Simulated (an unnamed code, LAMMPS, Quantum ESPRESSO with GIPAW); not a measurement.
# From local structure to NMR parameters in Si6B8CaO25

The model is a borosilicate glass of 40 atoms, Si6B8CaO25, relaxed by DFT.

```
Si B Ca O
1.0
     7.92030    0.14469   -0.45499
     0.14469    7.32305    0.06455
    -0.45499    0.06455    8.64446
Si B Ca O
6 8 1 25
Cartesian
  2.5677 1.1447 0.8425
  6.0943 5.7188 4.5871
  5.5690 7.3373 0.6572
  0.6961 2.6608 7.0006
  4.7327 4.3613 0.5971
  3.4038 6.8230 5.2884
  6.9810 0.5932 2.9174
  1.0422 0.9503 4.6164
  4.2413 2.1802 5.3386
  3.7731 2.7304 2.7486
  2.4145 4.8381 7.1751
  1.0746 6.1167 0.9421
  6.8737 6.5080 7.2955
  5.7598 3.2527 7.1293
  -0.3945 3.5197 2.6043
  0.1379 1.3164 3.5882
  4.0899 0.8929 0.3051
  0.6063 5.2115 1.7745
  4.0158 2.6896 4.0878
  4.4521 5.9590 4.4025
  6.0183 3.7191 -0.2321
  2.6830 2.0855 2.2056
  6.4232 5.8459 6.1944
  1.4429 4.0635 6.5925
  4.0013 0.8863 5.6988
  5.2019 5.8224 1.1400
  1.0484 1.6381 5.7856
  1.2508 2.0390 8.3940
  5.9932 7.3608 7.9561
  6.8204 7.0773 3.9768
  2.0164 7.0833 1.3222
  4.6738 3.0521 6.3246
  2.9517 5.9518 6.5921
  4.6438 3.4424 1.9428
  6.6553 4.4052 3.9332
  2.8950 4.4513 8.4191
  6.2743 0.8063 1.7583
  0.2248 6.2211 8.2163
  1.9183 -0.0651 4.3730
  7.0148 2.9313 6.7190
```

Atoms are numbered through the whole cell, in this order.

| atom | surroundings | further | mean bond (Å) | bridge angle (°) |
| --- | --- | --- | --- | --- |
| Si1 | Q4 | next 2 B, 2 Si | 1.630 | 145 |
| Si2 | Q3 | next 2 B, 1 Si | 1.636 | 146 |
| Si3 | Q4 | next 2 B, 2 Si | 1.627 | 142 |
| Si4 | Q4 | next 3 B, 1 Si | 1.627 | 157 |
| Si5 | Q4 | next 3 B, 1 Si | 1.632 | 140 |
| Si6 | Q4 | next 3 B, 1 Si | 1.636 | 139 |
| B7 | B[3] | next 1 B, 2 Si | 1.370 | 137 |
| B8 | B[3] | next 1 B, 2 Si | 1.379 | 136 |
| B9 | B[3] | next 2 B, 1 Si | 1.373 | 148 |
| B10 | B[3] | next 1 B, 2 Si | 1.374 | 144 |
| B11 | B[3] | next 3 Si | 1.376 | 142 |
| B12 | B[3] | next 1 B, 1 Si | 1.382 | 135 |
| B13 | B[3] | next 1 B, 2 Si | 1.372 | 140 |
| B14 | B[3] | next 1 B, 2 Si | 1.376 | 147 |
| Ca15 | Ca[5] | - | 2.488 | - |

Estimate the calculated NMR parameters of the sites listed (PBE; shieldings by GIPAW, field gradients by a separate PAW run).

Reference lines, from the same functional and files: 11B: δ = (94.1 − σ) / 0.982, zero at BF3·OEt2, fitted to 4 measured sites in BN, Ca(BH4)2, CaB2Si2O8 and Na2Al2B2O7, with a scatter of 0.19 ppm (standard error over the points kept); 29Si: δ = (307.6 − σ) / 1.246, zero at TMS, fitted to 11 measured sites in Al2Si2O5(OH)4, Al2SiO5, BaSiO3, Li2Si2O5, LiAlSi2O6, Mg3Si4O10(OH)2, Na2Si2O5, SiO2 and SrLi2SiO4 and others, with a scatter of 1.4 ppm (standard error over the points kept). Those crystals were relaxed in atoms and cell by the unnamed code on the PAW set used for this model (soft_1). The σ that goes into the lines is σ_iso plus the shape term of a spherical sample, 7.4 ppm here. No line is used for 43Ca: fewer than four measured compounds were at hand. NaBH4 (an ordered model of a disordered phase, 8 ppm off the line) was left out of the boron fit. The silicon line rests on four-coordinate oxides alone. Of the shifts, some of 29Si (fitted from -108.5 to -68 ppm) lie beyond the fitted range, where the error can exceed the scatter.

σ_iso holds no macroscopic shape term. C_Q is for 11B and 43Ca.

| atom | σ_iso (ppm) | span (ppm) | δ_iso (ppm) | C_Q (MHz) | η_Q |
| --- | --- | --- | --- | --- | --- |
| Si1 | 433.8 | 41.1 | -107.3 | - | - |
| Si2 | 433.9 | 142.5 | -107.3 | - | - |
| Si3 | 433.7 | 31.5 | -107.2 | - | - |
| Si4 | 448.6 | 17.2 | -119.1 | - | - |
| Si5 | 427.0 | 31.5 | -101.8 | - | - |
| Si6 | 427.4 | 43.9 | -102.1 | - | - |
| B7 | 76.1 | 13.7 | 10.8 | 2.25 | 0.13 |
| B8 | 74.0 | 15.8 | 12.9 | 2.53 | 0.20 |
| B9 | 78.4 | 12.3 | 8.4 | 2.31 | 0.15 |
| B10 | 77.2 | 13.2 | 9.6 | 2.41 | 0.06 |
| B11 | 76.9 | 15.9 | 9.9 | 2.34 | 0.17 |
| B12 | 75.6 | 60.8 | 11.3 | 2.30 | 0.68 |
| B13 | 76.0 | 21.6 | 10.8 | 2.44 | 0.27 |
| B14 | 78.7 | 8.9 | 8.1 | 2.22 | 0.09 |
| Ca15 | 1108 | 184 | - | -6.16 | 0.84 |

The mean 29Si shift doesn't fall clearly at every step from Q3 to Q4 here (-0.2 ppm per bridge), as the usual order would have it; the next neighbours differ from site to site, which moves the shift too. Over the 8 sites of class B[3], δ_iso falls with the mean bridging angle, by 0.30 ppm for each degree (correlation -0.91; few points, so a rough guide). Over the 5 sites of class Q4, δ_iso falls with the mean bridging angle, by 0.96 ppm for each degree (correlation -0.98; few points, so a rough guide). A cell this small, quenched at 10 K/ps, samples local units but gives no reliable shares of them. Strain and the lack of motion tend to raise the couplings of tetrahedral and modifier sites above measured ones. The response used a single k-point, (¼, ¼, ¼). In tests on three oxide cells of about 25 atoms that left errors of 1 to 3.5 ppm on Si and Al, under 1 ppm on B, Li and H and 5 to 12 ppm on O (r.m.s., against a shifted 2×2×2 mesh); other nuclei were not tested. Spans missed by up to 10 ppm on Si and Al and by tens of ppm on O, so none are given for anions.

Measured cost of this study's runs, whether or not they are used above (PBE, CaSi6B8O25, 40 atoms), on shared hosts:

| program | run | k-mesh | cutoff | hardware | wall time |
| --- | --- | --- | --- | --- | --- |
| unnamed code | SCF and fields at the nuclei | 2×2×2 | 420 eV | 4 threads of Arm Neoverse V2 | 18 s |

Each time is that of one step. Some steps read the files of earlier runs, which need not all be listed here.

[Logs are printed without paths, hosts, clocks, repeated set-up lines and the standing remarks that a program may print on its own settings, such as how far it seeks lower states.]

[Hosts, paths, dates, database ids (printed as entryN), source tags and the programs' standing remarks are cut or masked in the printed files.]

[Where a shifted k mesh is named, it is that of the shielding runs; field gradients and relaxations by the unnamed code can have run on the unshifted mesh.]

[This study's Quantum ESPRESSO runs used a patched development version (8.0dev).]
